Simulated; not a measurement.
## λ, α²F and ρ(T) of NbAs (I4_1md)

Wanted: the electron–phonon coupling λ, α²F(ω) and the phonon-limited resistivity of NbAs (I4_1md), on meshes from cheap to dear.

Calculated with an electronic-structure code; DFT PBE, scalar-relativistic, plane waves, PAW; PAW set soft_1.

### Step 1. Set-up

Symmetry: I4_1md, No. 109, tetragonal system. Conventional cell: a = 3.452 Å, b = 3.452 Å, c = 11.680 Å, α = 90.00°, β = 90.00°, γ = 90.00°. Nearest to Nb lie 6 As at 2.60 to 2.63 Å. Nearest to As lie 6 Nb at 2.60 to 2.63 Å. Farther neighbours are not listed.

### Step 2. Relaxing cell and atoms

The structure is brought to rest under this functional.

File input.yaml:

```yaml
crystal:
  lattice:
    - [-1.72585, 1.72585, 5.84]
    - [1.72585, -1.72585, 5.84]
    - [1.72585, 1.72585, -5.84]
  atoms:
    - { symbol: Nb, position: [0.0, 0.0, 0.0] }
    - { symbol: Nb, position: [0.75, 0.25, 0.5] }
    - { symbol: As, position: [0.416, 0.416, 0.0] }
    - { symbol: As, position: [0.166, 0.666, 0.5] }
kpoints:
  mp_grid: { grid: [12, 12, 12] }
hamiltonian:
  xc: pbe
  pseudopotentials: { kind: paw, paw: { folder: soft_1 } }
scf:
  occupations: { method: gaussian, width: 0.1 }
output:
  forces: true
  stress: true
  eigenvalues: true
relax:
  adjacent_minimum: "off"
  f_tol: 0.005
  max_steps: 80
  cell: { stress_tol: 0.05 }
```

Started as:

```sh
> dft run input.yaml --threads 16 --pin off --max-ram 92160MiB --backend cuda --events-out ev --progress --plain --runs-dir out --max-vram 78GiB
```

Numbers of over 12 decimals in the logs are rounded to 6 here.

The program printed:

```text
basis.fft_grid_basis auto: the FFT boxes are laid along the combinations [[1, 0, 1], [0, 1, 1], [0, 0, 1]] of the cell's own vectors, 3.452, 3.452 and 6.330 Å long. The dense box has 24×24×45 points. Along the cell's own vectors, as sized, it would have 45×45×45, 3.52 times as many. Of the 8 symmetry operations that the crystal satisfies within crystal.symmetry.tolerance (time reversal apart; of a slab, those that ke [...]
Engine: dft, aarch64-unknown-linux-gnu
Pseudopotentials: kind: paw
Pseudopotential: Nb, paw, valence charge 13, recommended cutoff 420 eV (normal), soft_1/Nb.paw
Pseudopotential: As, paw, valence charge 15, recommended cutoff 420 eV (normal), soft_1/As.paw
Functional definition: PBE
  parameter kappa = 0.804
  parameter beta = 0.066725
  exchange = pbe_x(kappa = kappa, mu = beta*pi^2/3)
  correlation = pbe_c(beta = beta)
[...]
Crystal: 4 atoms, lattice volume = 69.579 Å³
Basis set: ecut = 420 eV, 1371 PW (Γ), FFT grids on a1+a3, a2+a3, a3, exchange–correlation on 48×48×90 points (8 copies of the dense FFT grid, shifted against one another)
Bands: 34, of which v1, the nominal top of the filled ones, is band 28 counted from 1 (27 counted from 0)
Symmetry: 8 space group operations
Space group: I41md (ITA 109), of the structure as read, at distance tolerance 4.1e-5 Å
k-points: 163 of 1728 (time reversal used)
Non-local potential: Nb, projectors of the file, l = 0: 3, l = 1: 2, l = 2: 2, l = 3: 1
Non-local potential: As, projectors of the file, l = 0: 2, l = 1: 2, l = 2: 3, l = 3: 1
PAW form: soft (Blöchl's): semilocal exchange-correlation on the pseudo side does not see the compensation charge
PAW one-centre angular grid: Nb, 590 points (default); XC on 64 Gauss nodes
PAW one-centre angular grid: As, 590 points (default); XC on 64 Gauss nodes
Initial density: superposition of atomic densities (chi_scale 0.1, normalization cell, long waves kept (reshape's long-wave potential 0.00 eV rms))
Initial wavefunctions: pseudopotential atomic-orbital guess
[...]
Functional: x = pbe(κ = 0.804, μ = 0.219515), c = pbe(β = 0.066725)
SCF iter   1: F=—  HF=-18820.250444 eV  |F-HF|=—  |Δ(HF+E_count)|=         —  Δρ=5.26e-2  dr2=1.98e0  ethr=3.10e-3  ⟨swp⟩=5.2  Hψ=20950  notcnv=0
preconditioner: auto → Kerker (q_TF=auto, 2.631 Å⁻¹)  [metal: Δε(μ)=0.014 eV  Ē_g=7.255 eV  σ=0.100 eV  W_gap=0.08  n_scr=24 (ndim 8)  ℏωp=19.9 eV  f_vac=0.000  D(μ)=0.51/eV (n_scr^D=2)]
SCF iter   2: F=—  HF=-18819.863327 eV  |F-HF|=—  |Δ(HF+E_count)|=   3.87e-1  Δρ=3.27e-2  dr2=7.25e-1  ethr=3.10e-3  ⟨swp⟩=2.0  Hψ=7692  notcnv=0  defer=107
[...]
SCF iter   8: F=-18819.664668 eV  HF=-18819.664668 eV  |F-HF|=7.33e-9  |Δ(HF+E_count)|=   1.61e-7  Δρ=5.52e-6  dr2=2.26e-8  ethr=1.79e-10  ⟨swp⟩=7.7  Hψ=28281  notcnv=0
SCF 1 converged in 8 iterations: F = -18819.664668 eV  dr2 = 2.26e-8
  greatest PAW one-centre occupation: 0.999 electrons in one spin orbital (limit 2), on the As atom at site 2 (counted from 0), in its partial waves of l = 2
relax step   1: F+E_penalty+E_count = -18819.66466836 eV  Δ(F+E_penalty+E_count) = +0.000e0 eV  max|allowed force component| = 2.964e-1 eV/Å  Δτ_max = 0.0000 Å  P = +3.242 GPa  Ω = 69.579 Å³  (8 SCF iters, dr2 threshold 1.00e-7 eV, accepted)
[...]
Crystal: 4 atoms, lattice volume = 72.198 Å³
Basis set: ecut = 420 eV, 1403 PW (Γ), FFT grids on a1+a3, a2+a3, a3, exchange–correlation on 48×48×90 points (8 copies of the dense FFT grid, shifted against one another)
[...]
iter 1 solved again at ethr=4.24e-6 eV; its pass at ethr=3.10e-3 eV (dr2=2.38e-3 eV) is discarded
SCF iter   1: F=—  HF=-18819.670476 eV  |F-HF|=—  |Δ(HF+E_count)|=         —  Δρ=2.32e-3  dr2=2.38e-3  ethr=4.24e-6  ⟨swp⟩=1.3  Hψ=30619  notcnv=0
preconditioner: auto → Kerker (q_TF=auto, 2.615 Å⁻¹)  [metal: Δε(μ)=0.016 eV  Ē_g=6.703 eV  σ=0.100 eV  W_gap=0.09  n_scr=24 (ndim 8)  ℏωp=19.5 eV  f_vac=0.000  D(μ)=0.75/eV (n_scr^D=2)]
[...]
SCF 2 converged in 6 iterations: F = -18819.670548 eV  dr2 = 9.71e-8
relax step   2: F+E_penalty+E_count = -18819.67054772 eV  Δ(F+E_penalty+E_count) = -5.879e-3 eV  max|allowed force component| = 1.181e-1 eV/Å  Δτ_max = 0.0190 Å  P = -2.958 GPa  Ω = 72.198 Å³  energy of the carried Pulay correction = -4.390e-4 eV  (6 SCF iters, dr2 threshold 4.00e-7 eV, accepted)
[...]
SCF 3 converged in 6 iterations: F = -18819.684695 eV  dr2 = 1.44e-8
relax step   3: F+E_penalty+E_count = -18819.68469511 eV  Δ(F+E_penalty+E_count) = -1.415e-2 eV  max|allowed force component| = 6.330e-4 eV/Å  Δτ_max = 0.0058 Å  P = -0.155 GPa  Ω = 70.933 Å³  energy of the carried Pulay correction = -2.290e-4 eV  (6 SCF iters, dr2 threshold 4.00e-7 eV, accepted)
[...]
relax step   4: F+E_penalty+E_count = -18819.68475745 eV  Δ(F+E_penalty+E_count) = -6.234e-5 eV  max|allowed force component| = 1.239e-3 eV/Å  Δτ_max = 0.0004 Å  P = +0.002 GPa  Ω = 70.872 Å³  energy of the carried Pulay correction = -2.188e-4 eV  (6 SCF iters, dr2 threshold 1.07e-7 eV, accepted)
[...]
SCF iter   6: F=-18819.684980 eV  HF=-18819.684980 eV  |F-HF|=0.00e0  |Δ(HF+E_count)|=  1.09e-11  Δρ=1.96e-8  dr2=4.48e-13  ethr=1.00e-12  ⟨swp⟩=2.0  Hψ=16141  notcnv=0
SCF 5 converged in 6 iterations: F = -18819.684980 eV  dr2 = 4.48e-13
relax step   5: F+E_penalty+E_count = -18819.68498037 eV  Δ(F+E_penalty+E_count) = -2.229e-4 eV  max|allowed force component| = 1.230e-3 eV/Å  Δτ_max = 0.0000 Å  P = +0.004 GPa  Ω = 70.872 Å³  stress off target by 1.07e-2 GPa  SCF on the basis re-selected at this cell (its energy is not comparable with the rows above)  (6 SCF iters)
basis re-selected at this cell: Δ(F+E_penalty+E_count) = -2.229e-4 eV, ΔP = +0.002 GPa vs the last step (what re-selecting the basis moved, of the pressure what is left beyond the Pulay correction that the steps carried, after the strain that the cell walked since its last selection, with what the two solves' SCF thresholds leave and, on support functions, any second-order correction that the steps lacked; it is no m [...]
SCF converged after 6 iterations
Free energy (F): -18819.684980 eV
Harris-Foulkes:  -18819.684980 eV  (|F-HF|=0.00e0)
Internal energy: -18819.681236 eV  (E = F + TS)
E sigma→0 (E₀):  -18819.683108 eV
Entropy (-TS):   -0.003744 eV (-0.936 meV/atom)
Fermi energy:    15.637112 eV
--- Per-component energies (eV) ---
  E_band       = -521.280473
  E_kinetic    = 941.781173
  E_local      = -4817.533490  (includes V_loc(G=0)·N_el)
  E_nonlocal   = -596.471769
  E_hartree    = 2481.419076
  E_xc         = -474.029578
  E_vxc        = -551.457547  (∫ρ·V_xc dr)
  E_paw        = -10191.879045  (= ΣΔE_a)
  E_vpaw       = -460.437034  (= ΣTr[D̂ρ^β])
  E_aug_tail   = 0.000059  (compensation charges beyond the density's cutoff)
  E_ewald      = -6162.967661
  E_smearing   = -0.003744  (= −TS)
  E_closure    = -0.000000  (closes the sum)
  Σ components = -18819.684980   (vs F -18819.684980, Δ=0.00e0)
--- Forces (eV/Å), atoms counted from 1 ---
  atom   1  Nb    -0.00000000     0.00000000    -0.00122959
  atom   2  Nb     0.00000000    -0.00000000    -0.00122959
  atom   3  As    -0.00000000    -0.00000000     0.00122960
  atom   4  As     0.00000000     0.00000000     0.00122960
  max |Σ_I F_I| component: 2.69e-8 eV/Å
--- Stress (GPa, compression-positive) ---
        0.000366       0.000000      -0.000000
        0.000000       0.000366      -0.000000
       -0.000000      -0.000000       0.010686
  P = ⅓ Tr σ = 0.0038 GPa (0.038 kbar)
--- Band table (eV; the first three rows and the last of 163) ---
  k-point 0: bands = [... 24 lower, 13.6383, 13.9938, 14.2761, 14.2761, 16.3181, 16.8713, 18.0240, 18.5432, ... 2 higher]
  k-point 1: bands = [... 24 lower, 13.4071, 13.8270, 14.3690, 14.4971, 16.0857, 16.5810, 17.9831, 18.2748, ... 2 higher]
  k-point 2: bands = [... 24 lower, 13.0205, 14.0550, 14.7379, 14.8433, 15.9538, 15.9603, 17.7472, 18.1434, ... 2 higher]
  k-point 162: bands = [... 24 lower, 13.1983, 13.1983, 15.0854, 15.0854, 16.5815, 16.5815, 17.5321, 17.5321, ... 2 higher]
--- Relaxed structure (4 steps of the walk, 4 accepted, 1 SCFs on fresh bases) ---
  F+E_penalty+E_count = -18819.68498037 eV   max|allowed force component| = 1.230e-3 eV/Å   (the final SCF, on the basis selected at the relaxed cell)
  cell:  # Å, volume = 70.8721 Å³
    - [-1.736517, 1.736517, 5.875668]
    - [1.736517, -1.736517, 5.875668]
    - [1.736517, 1.736517, -5.875668]
  atoms:
    - { symbol: Nb, position: [-0.00109957, -0.00109957, 0] }
    - { symbol: Nb, position: [0.748900, 0.248900, 0.5] }
    - { symbol: As, position: [0.417100, 0.417100, 0] }
    - { symbol: As, position: [0.167100, 0.667100, 0.5] }
```

It took 8.2 s on 1 × NVIDIA GB200 with 16 threads of Arm Neoverse V2, shared host; peak memory 1.1 GiB.

Step by step:

| step | energy less that of the first step (eV) | largest force component (eV/Å) | pressure (GPa) | volume (Å³) |
| --- | --- | --- | --- | --- |
| 1 | 0.0000 | 0.2964 | 3.24 | 69.58 |
| 2 | -0.0059 | 0.1181 | -2.96 | 72.20 |
| 3 | -0.0200 | 0.0006 | -0.16 | 70.93 |
| 4 | -0.0201 | 0.0012 | 0.00 | 70.87 |
| 5* | -0.0203 | 0.0012 | 0.00 | 70.87 |

Relaxation steps marked * repeat the geometry before them on a plane-wave basis chosen anew for their cell, so energy and pressure can jump there.

Forces are held to the 8 operations that the run works with; a distortion that breaks them can't arise in this run.

| conventional cell, symmetrised | before | after | change |
| --- | --- | --- | --- |
| a (Å) | 3.452 | 3.473 | +0.6 % |
| b (Å) | 3.452 | 3.473 | +0.6 % |
| c (Å) | 11.680 | 11.751 | +0.6 % |
| volume (Å³/atom) | 17.39 | 17.72 | +1.9 % |

The atoms that moved most (Å, as changes of fractional coordinates times the final cell):

| atom | dx | dy | dz | length |
| --- | --- | --- | --- | --- |
| As3 | 0.000 | 0.000 | 0.013 | 0.013 |
| Nb1 | 0.000 | 0.000 | -0.013 | 0.013 |
| Nb2 | 0.000 | 0.000 | -0.013 | 0.013 |
| As4 | 0.000 | 0.000 | 0.013 | 0.013 |

Final coordinates:

```xyz
4
Lattice="-1.7365 1.7365 5.8757 1.7365 -1.7365 5.8757 1.7365 1.7365 -5.8757" Properties=species:S:1:pos:R:3 pbc="T T T"
Nb    0.0000    0.0000   -0.0129
Nb    0.0000    1.7365    2.9249
As    0.0000    0.0000    4.9015
As    1.7365    0.0000    1.9636
```

This step gave:

- pressure: 0.003806 GPa
- volume per atom: 17.72 Å³/atom
- metallic on mesh: yes
- gap on the k-mesh: 0 eV

The largest force is now 0.0012 eV/Å and the largest stress component 0.011 GPa.

### Step 3. Relaxing tightly for phonons

Residual forces and stress shift phonon frequencies, so the cell is relaxed again, with tight thresholds and the mesh and smearing of this input.

input.yaml, the sections that differ from step 2:

```yaml
crystal:
  lattice:
    - [-1.7365171073, 1.7365171073, 5.8756678163]
    - [1.7365171073, -1.7365171073, 5.8756678163]
    - [1.7365171073, 1.7365171073, -5.8756678163]
  atoms:
    - { symbol: Nb, position: [-0.0010995748, -0.0010995748, 0.0] }
    - { symbol: Nb, position: [0.7489004252, 0.2489004252, 0.5] }
    - { symbol: As, position: [0.4170995748, 0.4170995748, 0.0] }
    - { symbol: As, position: [0.1670995748, 0.6670995748, 0.5] }
scf:
  occupations: { method: methfessel_paxton, width: 0.2 }
relax:
  adjacent_minimum: "off"
  f_tol: 0.001
  max_steps: 60
  cell: { stress_tol: 0.01 }
# kpoints, hamiltonian, output: as in step 2
```

The program printed:

```text
[the first part of the log is left out]
  E_vpaw       = -460.435358  (= ΣTr[D̂ρ^β])
  E_aug_tail   = 0.000059  (compensation charges beyond the density's cutoff)
  E_ewald      = -6162.967662
  E_smearing   = 0.001869  (= −TS)
  E_closure    = 0.000000  (closes the sum)
  Σ components = -18819.682947   (vs F -18819.682947, Δ=0.00e0)
--- Forces (eV/Å), atoms counted from 1 ---
  atom   1  Nb    -0.00000000     0.00000000    -0.00095463
  atom   2  Nb     0.00000000     0.00000000    -0.00095463
[...]
--- Band table (eV; the first three rows and the last of 163) ---
[...]
--- Relaxed structure (1 steps of the walk, 1 accepted, 1 SCFs on fresh bases) ---
[...]
cell:  # Å, volume = 70.8721 Å³
    - [-1.7365171073, 1.7365171073, 5.8756678163]
    - [1.7365171073, -1.7365171073, 5.8756678163]
    - [1.7365171073, 1.7365171073, -5.8756678163]
  atoms:
    - { symbol: Nb, position: [-0.00109957, -0.00109957, 0.0] }
    - { symbol: Nb, position: [0.748900, 0.248900, 0.500000] }
    - { symbol: As, position: [0.417100, 0.417100, 0.0] }
    - { symbol: As, position: [0.167100, 0.667100, 0.500000] }
[key lines of the parts left out:]
P = ⅓ Tr σ = -0.0057 GPa (-0.057 kbar)
```

Run time: 3.6 s. Hardware: 1 × NVIDIA GB200 with 16 threads; peak memory 1.1 GiB; 15 s of CPU time.

Little changed from the start: no atom moved by 0.005 Å and no cell edge by 0.1 %.

Numbers from this step:

| Quantity | Value |
| --- | --- |
| pressure | -0.005656 GPa |

The largest force is now 9.5e-4 eV/Å and the largest stress component 0.0087 GPa, small enough for phonons.

### Step 4. Electron–phonon run: q 3×3×3, k 9×9×9, scattering 16×16×16

Phonons, couplings and the Boltzmann equation in one run.

input.yaml, the sections that differ from step 3:

```yaml
kpoints:
  mp_grid: { grid: [9, 9, 9] }
output:
  eigenvalues: true
phonons:
  method: dfpt
  qmesh: [3, 3, 3]
  temperatures: { t_max: 1000, t_step: 50 }
  qpath:
    path:
      - [0.0, 0.0, 0.0]
      - [0.0, 0.0, 0.5]
      - [0.25, 0.25, 0.25]
      - [0.0, 0.5, 0.0]
      - [0.0, 0.0, 0.0]
      - [0.5, 0.5, -0.5]
    npoints: 6
  electrical_resistivity:
    mesh: [16, 16, 16]
    temperatures: [20.0, 50.0, 80.0, 100.0, 150.0, 200.0, 273.0, 300.0, 400.0, 500.0, 600.0, 800.0]
  superconductivity: { mesh: [16, 16, 16] }
# crystal, hamiltonian, scf: as in step 3
# relax: removed
```

The program printed:

```text
[the first part of the log is left out]
  E_nonlocal   = -596.475026
  E_hartree    = 2481.433714
  E_xc         = -474.031272
  E_vxc        = -551.459614  (∫ρ·V_xc dr)
  E_paw        = -10191.877644  (= ΣΔE_a)
  E_vpaw       = -460.434837  (= ΣTr[D̂ρ^β])
  E_aug_tail   = 0.000059  (compensation charges beyond the density's cutoff)
  E_ewald      = -6162.967662
  E_smearing   = 0.000280  (= −TS)
  E_closure    = -0.000000  (closes the sum)
  Σ components = -18819.676240   (vs F -18819.676240, Δ=0.00e0)
--- Band table (eV; the first three rows and the last of 75) ---
  k-point 0: bands = ["-39.5140", "-39.4883", "-19.8720", "-19.8720", "-19.8592", "-19.8550", "-19.8524", "-19.8510", "-19.8461", "-19.8461", "-19.8456", "-19.8432", "-15.7078", "-15.6141", "-15.6141", "-15.4731", "-15.4731", "-15.4170", "2.5164", "4.7029", "9.5585", "12.8719", "13.4608", "13.4608", "13.6375", "13.9937", "14.2761", "14.2761", "16.3172", "16.8703", "18.0243", "18.5431", "18.5431", "19.3563"]
  k-point 1: bands = ["-39.5107", "-39.4867", "-19.8729", "-19.8713", "-19.8582", "-19.8551", "-19.8540", "-19.8534", "-19.8459", "-19.8458", "-19.8435", "-19.8421", "-15.6971", "-15.6356", "-15.6299", "-15.4952", "-15.4883", "-15.4165", "2.8049", "4.7924", "9.7523", "12.3092", "13.0863", "13.2055", "13.2657", "13.8997", "14.4963", "14.6130", "15.9693", "16.3782", "18.0145", "18.1121", "18.9069", "19.1478"]
  k-point 2: bands = ["-39.5022", "-39.4828", "-19.8753", "-19.8695", "-19.8598", "-19.8570", "-19.8557", "-19.8537", "-19.8454", "-19.8454", "-19.8398", "-19.8391", "-15.7028", "-15.6876", "-15.6337", "-15.5445", "-15.5251", "-15.4216", "3.5352", "4.9475", "10.3580", "11.2058", "11.8593", "12.5610", "12.7022", "13.9961", "14.8364", "15.0402", "15.7169", "16.3919", "17.4212", "18.3044", "19.0884", "19.4508"]
  k-point 74: bands = ["-39.5003", "-39.4996", "-19.8738", "-19.8734", "-19.8561", "-19.8560", "-19.8531", "-19.8526", "-19.8450", "-19.8444", "-19.8442", "-19.8438", "-15.6500", "-15.6179", "-15.5645", "-15.5563", "-15.4830", "-15.4628", "3.5181", "3.5419", "11.5606", "11.7290", "12.6020", "12.9578", "13.0841", "13.6540", "14.5005", "15.2505", "16.2424", "17.2345", "17.2509", "17.6477", "18.5779", "18.7909"]
--- Phonons (Γ-DFPT): 6 representative perturbations + reference (Σ response iterations 36) ---
  ASR residual: 2.207e-5 → 0.000e0 eV/Å²; symmetrization residual: 7.948e-12 eV/Å²
  ASR residual per site (eV/Å²): 2.21e-5 2.21e-5 1.74e-5 1.74e-5
  Γ frequencies (cm⁻¹): 0.00 0.00 0.00 144.11 144.11 220.39 240.86 242.56 242.56 254.56 254.56 260.03
--- Phonons (arbitrary-q DFPT): 6 irreducible q on the 3×3×3 mesh ---
  q = [0.0000, 0.0000, 0.0000] (star 1, of the zone-centre solve; hermiticity 7.33e-13, symmetrization 3.61e-13): -0.00 0.00 0.00 144.11 144.11 220.39 240.86 242.56 242.56 254.56 254.56 260.03
  q = [0.0000, 0.0000, 0.3333] (star 4, 6 solved perturbations in 2430 linear systems a pass and spin channel, the states on 225 of 729 k-point pairs; hermiticity 7.74e-13, symmetrization 1.24e-12): 113.29 126.01 149.50 169.63 172.16 202.73 215.50 238.96 246.00 255.31 271.04 287.45
  q = [0.0000, 0.3333, 0.0000] (star 8, 12 solved perturbations in 4860 linear systems a pass and spin channel, the states on 405 of 729 k-point pairs; hermiticity 3.94e-13, symmetrization 3.83e-13): 108.17 134.54 138.43 172.99 177.66 186.65 225.53 228.62 248.75 253.42 263.82 276.77
  q = [0.0000, 0.3333, 0.3333] (star 8, 6 solved perturbations in 4374 linear systems a pass and spin channel, the states on 405 of 729 k-point pairs; hermiticity 5.27e-13, symmetrization 1.95e-13): 120.30 122.42 150.21 168.91 173.47 183.28 231.47 244.18 244.57 253.13 274.49 283.18
  q = [0.3333, 0.3333, -0.3333] (star 2, 6 solved perturbations in 1350 linear systems a pass and spin channel, the states on 135 of 729 k-point pairs; hermiticity 7.35e-12, symmetrization 5.41e-13): 58.97 58.97 96.88 132.04 132.04 177.51 246.50 246.50 250.94 257.59 261.22 261.22
  q = [0.3333, -0.3333, 0.3333] (star 4, 12 solved perturbations in 2700 linear systems a pass and spin channel, the states on 225 of 729 k-point pairs; hermiticity 3.89e-13, symmetrization 4.66e-13): 108.65 111.04 150.66 169.73 189.75 208.48 219.22 221.83 244.68 257.26 260.25 275.70
  sum rule: each row above includes the acoustic sum rule's correction from the zone centre's row sums; it moved no ω² by more than (0.25 cm⁻¹)²
  mesh force constants: q→R imaginary residual 0.00e0; ASR residual 2.207e-5 → 0.000e0 eV/Å²; symmetrization residual 1.066e-14 eV/Å²
  interpolated dispersion: 31 rows × 12 modes
  density of states and harmonic sums: on the 21×21×27 q-mesh, interpolated from the force constants of a 3×3×3 supercell (no non-analytic term)
  largest difference from the sums on the solved wave vectors: F 2.68e-2 eV, S 3.63e-5 and C_V 9.55e-6 eV/K
  zero-point energy: 0.148896 eV/cell   skipped modes (ω ≤ 0): 3   left out of the sums: 2.10e-5 of the cell's modes: C_V's classical limit lies that fraction below 3 k_B per atom; for a crystal, a wire or a layer, F and S can be off by more, and a phonons.interpolated_qmesh denser along its periods is the remedy for the sampling
```

Wall time 31 s (1 × NVIDIA GB200 with 16 threads); peak memory 4.8 GiB.

The run ended with an error.

The program's message: “electrical resistivity: no band crosses the Fermi level on the mesh, and what is asked for on it is of metals alone: remove phonons.electrical_resistivity and phonons.superconductivity, or, if the cry …”

No band crosses the Fermi level on this mesh, so there is nothing to scatter: at this level the crystal is a semimetal or has a gap.

(Continued in part 2 of 2.)

[Logs are printed without paths, hosts, clocks, repeated set-up lines and the standing remarks that a program may print on its own settings, such as how far it seeks lower states.]

[Hosts, paths, dates, database ids (printed as entryN), source tags and the programs' standing remarks are cut or masked in the printed files.]
